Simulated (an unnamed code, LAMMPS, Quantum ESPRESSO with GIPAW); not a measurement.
# NMR parameters of a model of silicate glass, Si8Ca4O20

Aim: build a small model, relax it by DFT, and compute the NMR parameters of every atom, sorted by its surroundings. The system is a silicate glass of 32 atoms, Si8Ca4O20. Measured values for like units in real glasses exist for 29Si in Q2, 29Si in Q3 and 29Si in Q4; they stand at the end.

Report form: the programs' logs are mostly left out.

### Step 1. A classical quench

A glass has no crystal structure to start from, so one is made by melting and cooling. A pair potential does this in seconds, where DFT would need days.

8 SiO2 and 4 CaO are placed at random in a cube, melted at 3000 K and cooled at 10 K/ps under a pair potential with partial charges, then annealed from 600 K and put through a short minimisation. The parameters are a working set for making starting structures, not a validated force field for this composition.

Contents of glass.data:

```
glass

32 atoms
3 atom types

0 7.7418 xlo xhi
0 7.7418 ylo yhi
0 7.7418 zlo zhi

Masses

1 28.085 # Si
2 40.078 # Ca
3 15.999 # O

Atoms # charge

1 1 2.4000 3.4871 0.8926 0.7857
2 1 2.4000 0.7022 4.2574 3.5631
3 1 2.4000 5.4415 7.3279 0.9809
4 1 2.4000 3.8314 5.2700 1.6482
5 1 2.4000 5.8509 6.4977 6.4514
6 1 2.4000 0.5073 0.5772 3.3249
7 1 2.4000 0.4007 4.1493 6.0631
8 1 2.4000 5.6632 0.1776 3.8792
9 2 1.2000 5.5387 2.3385 7.6841
10 2 1.2000 2.3926 2.6405 1.9221
11 2 1.2000 2.9617 0.6891 3.3557
12 2 1.2000 7.2905 1.6457 1.0300
13 3 -1.2000 7.5028 6.7322 0.8682
14 3 -1.2000 6.3532 1.6581 6.1780
15 3 -1.2000 1.2000 2.9176 0.1778
16 3 -1.2000 5.6869 2.9014 2.2009
17 3 -1.2000 1.2268 0.2603 6.4603
18 3 -1.2000 2.7236 6.7203 1.0465
19 3 -1.2000 7.0628 2.3634 3.8784
20 3 -1.2000 6.3163 4.4767 6.3303
21 3 -1.2000 5.0123 5.1104 3.0429
22 3 -1.2000 7.7316 6.4428 6.7003
23 3 -1.2000 4.2417 3.7980 5.6942
24 3 -1.2000 4.1382 3.7188 3.8723
[... 5 lines left out ...]
30 3 -1.2000 6.5407 4.1401 3.5501
31 3 -1.2000 4.0145 3.7876 7.5819
32 3 -1.2000 1.9456 3.0707 5.7247
```

Contents of in.glass:

```
units metal
atom_style charge
boundary p p p
read_data glass.data
pair_style hybrid/overlay coul/dsf 0.25 8.0 pedone 5.5
pair_coeff * * coul/dsf
pair_coeff 1 1 pedone 0 1 1 20 # Si-Si
pair_coeff 1 2 pedone 0 1 1 20 # Si-Ca
pair_coeff 1 3 pedone 0.340554 2.0067 2.1 1 # Si-O
pair_coeff 2 2 pedone 0 1 1 20 # Ca-Ca
pair_coeff 2 3 pedone 0.030211 2.241334 2.923245 5 # Ca-O
pair_coeff 3 3 pedone 0.042395 1.379316 3.618701 22 # O-O
neigh_modify every 1 delay 0 check yes one 4000
minimize 1e-6 1e-6 300 3000
reset_timestep 0
timestep 0.001
velocity all create 3000 6147 mom yes rot yes
thermo_style custom step temp pe press vol density
thermo 5000
fix 1 all nvt temp 3000 3000 0.1
run 20000
unfix 1
timestep 0.002
thermo 11250
dump 1 all custom 27000 quench.dump id type xs ys zs
dump_modify 1 sort id
fix 2 all nvt temp 3000 300 0.1
run 135000
unfix 2
undump 1
thermo 2500
fix 3 all npt temp 600 300 0.1 iso 1.0 1.0 1.0
run 15000
unfix 3
fix 4 all box/relax iso 0.0
minimize 1e-10 1e-8 2000 20000
write_dump all custom final.dump id type xs ys zs modify sort id
```

Command:

```sh
lmp -in in.glass -log none -nocite
```

### Step 2. Relaxation by DFT

Shieldings move by ppm for hundredths of an ångström, so the atoms must first be relaxed by DFT. Cell and atoms are free.

This step: DFT, PBE, plane waves, PAW, scalar-relativistic, relaxation; PAW set soft_1 (unnamed code).

Contents of input.yaml:

```yaml
crystal:
  lattice:
    - [7.5499324814, 0.0, 0.0]
    - [0.0, 7.5499324814, 0.0]
    - [0.0, 0.0, 7.5499324814]
  atoms:
    - { symbol: Si, position: [0.518453, 0.746721, 0.055256] }
    - { symbol: Si, position: [0.512284, 0.806015, 0.478118] }
    - { symbol: Si, position: [0.275752, 0.302612, 0.35154] }
    - { symbol: Si, position: [0.903771, 0.828083, 0.978828] }
    - { symbol: Si, position: [0.80124, 0.508233, 0.493564] }
    - { symbol: Si, position: [0.453972, 0.329314, 0.98266] }
    - { symbol: Si, position: [0.564331, 0.20551, 0.619081] }
    - { symbol: Si, position: [0.97101, 0.458071, 0.127138] }
[... 20 atom lines left out ...]
    - { symbol: O, position: [0.405813, 0.238185, 0.17608] }
    - { symbol: O, position: [0.991158, 0.930666, 0.814758] }
    - { symbol: O, position: [0.52116, 0.785756, 0.264545] }
    - { symbol: O, position: [0.558636, 0.007495, 0.546076] }
  symmetry: { detect: false }
kpoints:
  mp_grid: { grid: [2, 2, 2] }
scf:
  occupations: { method: fermi_dirac, width: 0.05 }
hamiltonian:
  xc: pbe
  pseudopotentials: { kind: paw, paw: { folder: soft_1 } }
output:
  forces: true
  stress: true
relax:
  f_tol: 0.04
  max_steps: 100
  escape_saddle: false
  cell: { stress_tol: 0.4, fix: [] }
```

Command:

```sh
dft run input.yaml --threads 4 --pin off --max-ram 14336MiB --backend cpu --events-out ev --progress --plain --runs-dir out
```

Wall time 2.6 min (4 threads of Arm Neoverse V1, shared host); peak memory 1.5 GiB; 10 min of CPU time.

Step by step:

```
step  energy less that of the first step (eV)  largest force component (eV/Å)  pressure (GPa)  volume (Å³)
   1                                   0.0000                          2.6508            6.04       430.36
   2                                  -1.3304                          1.4613            3.58       431.79
   3                                  -1.8570                          0.6771           -0.02       438.77
   4                                  -2.0543                          0.4684            0.08       437.87
   5                                  -2.1021                          0.4265            0.12       439.81
   6                                  -2.1377                          0.1693           -0.06       440.51
   7                                  -2.1207                          0.2664           -0.25       447.41
   8                                  -2.1481                          0.0731            0.03       442.82
   9                                  -2.1441                          0.1372           -0.15       444.53
  10                                  -2.1511                          0.0515            0.03       443.69
  11                                  -2.1513                          0.0509            0.01       444.39
  12                                  -2.1484                          0.0349            0.03       446.01
 13*                                  -2.2054                          0.0345            0.24       446.01
  14                                  -2.2036                          0.0638           -0.01       447.85
  15                                  -2.2014                          0.0724           -0.04       450.04
  16                                  -2.2003                          0.0621           -0.03       451.21
  17                                  -2.2005                          0.0431            0.02       451.42
  18                                  -2.1974                          0.0413           -0.03       452.33
  19                                  -2.1999                          0.0263            0.01       451.97
 20*                                  -2.2133                          0.0264            0.03       451.97
```

Relaxation steps marked * repeat the geometry before them on a plane-wave basis chosen anew for their cell, so energy and pressure can jump there. Relaxation steps 7, 9, 18 were tried and not accepted.

```
     cell as run  before  after  change
           a (Å)   7.550  7.918  +4.9 %
           b (Å)   7.550  7.566  +0.2 %
           c (Å)   7.550  7.549  -0.0 %
           α (°)   90.00  90.67  +0.7 %
           β (°)   90.00  89.51  -0.5 %
           γ (°)   90.00  88.41  -1.8 %
volume (Å³/atom)   13.45  14.12  +5.0 %
```

The atoms that moved most (Å, as changes of fractional coordinates times the final cell):

```
atom      dx      dy      dz  length
Ca11  -0.260   0.515   0.467   0.742
 O24   0.268  -0.280  -0.292   0.486
 O27   0.232  -0.201   0.309   0.436
 O25  -0.154   0.233  -0.222   0.357
 Ca9  -0.019  -0.294   0.193   0.352
 Si6  -0.248   0.083  -0.226   0.345
 O30   0.105  -0.217   0.170   0.295
 Si8   0.105  -0.096   0.250   0.287
```

Final coordinates:

```
Si Ca O
1.0
     7.91706    0.10764    0.03346
     0.10764    7.56475   -0.04459
     0.03346   -0.04459    7.54845
Si Ca O
8 4 20
Cartesian
  4.2071 5.6590 0.3313
  4.1137 6.1894 3.5287
  2.3043 2.1955 2.4872
  7.2595 6.1055 7.5114
  6.3695 4.0231 3.7990
  3.4149 2.5793 7.1922
  4.5054 1.6556 4.5213
  7.8457 3.4684 1.2215
  1.3560 0.2543 0.5308
  1.7664 4.9630 5.8653
  -0.1618 2.2791 5.9009
  0.4942 6.5876 3.4901
  4.1280 4.0255 0.0084
  3.3914 2.5341 3.6813
  5.9537 2.4646 4.3186
  4.3538 1.6911 6.1580
  2.6159 5.9642 4.0532
  5.1813 5.0824 4.1488
  7.7397 4.3652 4.5765
  5.6590 6.1191 7.2453
  6.5998 3.9190 2.1888
  1.3631 3.4949 2.0452
  2.9606 6.2878 7.2012
  1.3992 0.9303 2.8675
  2.0021 2.7406 6.4315
  7.8170 4.4908 7.4708
  7.6575 2.0369 0.5356
  7.7384 6.6455 1.4178
  3.1527 1.8020 1.0774
  8.0797 6.8933 6.3114
  4.2178 6.0187 1.9182
  4.6298 0.1274 3.9823
```

### Step 3. Electric field gradients

Nuclei with spin above ½ feel the field gradient, which sets the width and offset of their lines. It is a ground-state property, so one SCF run gives it.

This step: DFT, PBE, plane waves, PAW, scalar-relativistic, field gradients; PAW set soft_1, on the relaxed atoms.

Contents of input.yaml:

```yaml
crystal:
  lattice:
    - [7.91706306, 0.10764218, 0.03346118]
    - [0.10764218, 7.56474653, -0.04459407]
    - [0.03346118, -0.04459407, 7.54844688]
  atoms:
    - { symbol: Si, position: [0.52113082, 0.74093224, 0.04596038] }
    - { symbol: Si, position: [0.50655439, 0.81375228, 0.47002924] }
[... 24 atom lines left out ...]
    - { symbol: O, position: [0.96344194, 0.25595696, 0.06819915] }
    - { symbol: O, position: [0.96486385, 0.86586634, 0.18866145] }
    - { symbol: O, position: [0.39444269, 0.23343233, 0.14235853] }
    - { symbol: O, position: [1.00474769, 0.90187246, 0.83698998] }
    - { symbol: O, position: [0.52092381, 0.78972719, 0.25647897] }
    - { symbol: O, position: [0.58240423, 0.01164971, 0.52505711] }
  symmetry: { detect: false }
kpoints:
  mp_grid: { grid: [2, 2, 2] }
scf:
  occupations: { method: fixed }
hamiltonian:
  xc: pbe
  pseudopotentials: { kind: paw, frozen_core: stored, paw: { folder: soft_1 } }
output:
  forces: true
  stress: true
  efg: { quadrupole_moments_barn: { Ca: -0.0408, O: -0.02558 } }
  write_density: true
  write_potential: true
  elf: true
  volumetric_format: npy
```

Run time: 17 s. Hardware: 4 threads; peak memory 1.5 GiB; 66 s of CPU time.

The largest coupling is 6.8 MHz, on O32 (bridging Si-O-Si).

### Step 4. The SCF step for GIPAW

The magnetic response is built on the occupied wave functions of its own program, converged tightly since errors pass straight into the currents.

A patched development version of Quantum ESPRESSO. The PAW files were made with ld1.x from the pslibrary 1.0.0 recipes, with GIPAW reconstruction switched on.

Contents of scf.in:

```
&control
  calculation = 'scf'
  prefix = 'x'
  outdir = './tmp/'
  pseudo_dir = './'
/
&system
  ibrav = 0
  nat = 32
  ntyp = 3
  ecutwfc = 50
  ecutrho = 330
  nbnd = 96
  nosym = .true.
/
&electrons
  conv_thr = 1.0d-09
  mixing_beta = 0.7
  electron_maxstep = 100
/
ATOMIC_SPECIES
  Si 28.085 Si.pbe-n-kjpaw_psl.1.0.0-gipaw.UPF
  Ca 40.078 Ca.pbe-spn-kjpaw_psl.1.0.0-gipaw.UPF
  O 15.999 O.pbe-n-kjpaw_psl.1.0.0-gipaw.UPF
CELL_PARAMETERS angstrom
  7.91706306 0.10764218 0.03346118
  0.10764218 7.56474653 -0.04459407
  0.03346118 -0.04459407 7.54844688
ATOMIC_POSITIONS crystal
  Si 0.52113082 0.74093224 0.04596038
  Si 0.50655439 0.81375228 0.47002924
  Si 0.28574901 0.28811237 0.32993983
  Si 0.90186045 0.80013655 0.99582500
  Si 0.79528204 0.52346755 0.50285065
  Si 0.42267674 0.34057122 0.95294155
  Si 0.56363554 0.21436475 0.59773730
  Si 0.98425851 0.44543170 0.16009391
[... 20 atom lines left out ...]
  O 0.39444269 0.23343233 0.14235853
  O 1.00474769 0.90187246 0.83698998
  O 0.52092381 0.78972719 0.25647897
  O 0.58240423 0.01164971 0.52505711
K_POINTS automatic
  2 2 2 1 1 1
```

Command:

```sh
mpirun -np 4 pw.x -nk 2 -in scf.in > scf.out
```

### Step 5. Shieldings

Linear response to a magnetic field of long wavelength gives the induced current, and from it the shielding tensor of every atom at once.

Contents of nmr.in:

```
&inputgipaw
  job = 'nmr'
  prefix = 'x'
  tmp_dir = './tmp/'
  restart_mode = 'from_scratch'
  verbosity = 'low'
  q_gipaw = 0.01
  spline_ps = .true.
  conv_threshold = 1.0d-12
  use_nmr_macroscopic_shape = .false.
  pawproj(1) = .true.
  pawproj(2) = .true.
  pawproj(3) = .true.
/
```

Command:

```sh
mpirun -np 4 gipaw.x -in nmr.in > nmr.out
```

This build of gipaw.x prints that it isn't audited and that its numbers are no references by themselves.

The f-sum rule, a check on cutoff and mesh, is missed by at most 0.037 electrons on its diagonal, or 0.001 an atom.

(Part 1 of 2 ends here.)

[Logs are printed without paths, hosts, clocks, repeated set-up lines and the standing remarks that a program may print on its own settings, such as how far it seeks lower states.]

[Hosts, paths, dates, database ids (printed as entryN), source tags and the programs' standing remarks are cut or masked in the printed files.]

[Where a shifted k mesh is named, it is that of the shielding runs; field gradients and relaxations by the unnamed code can have run on the unshifted mesh.]

[This study's Quantum ESPRESSO runs used a patched development version (8.0dev).]
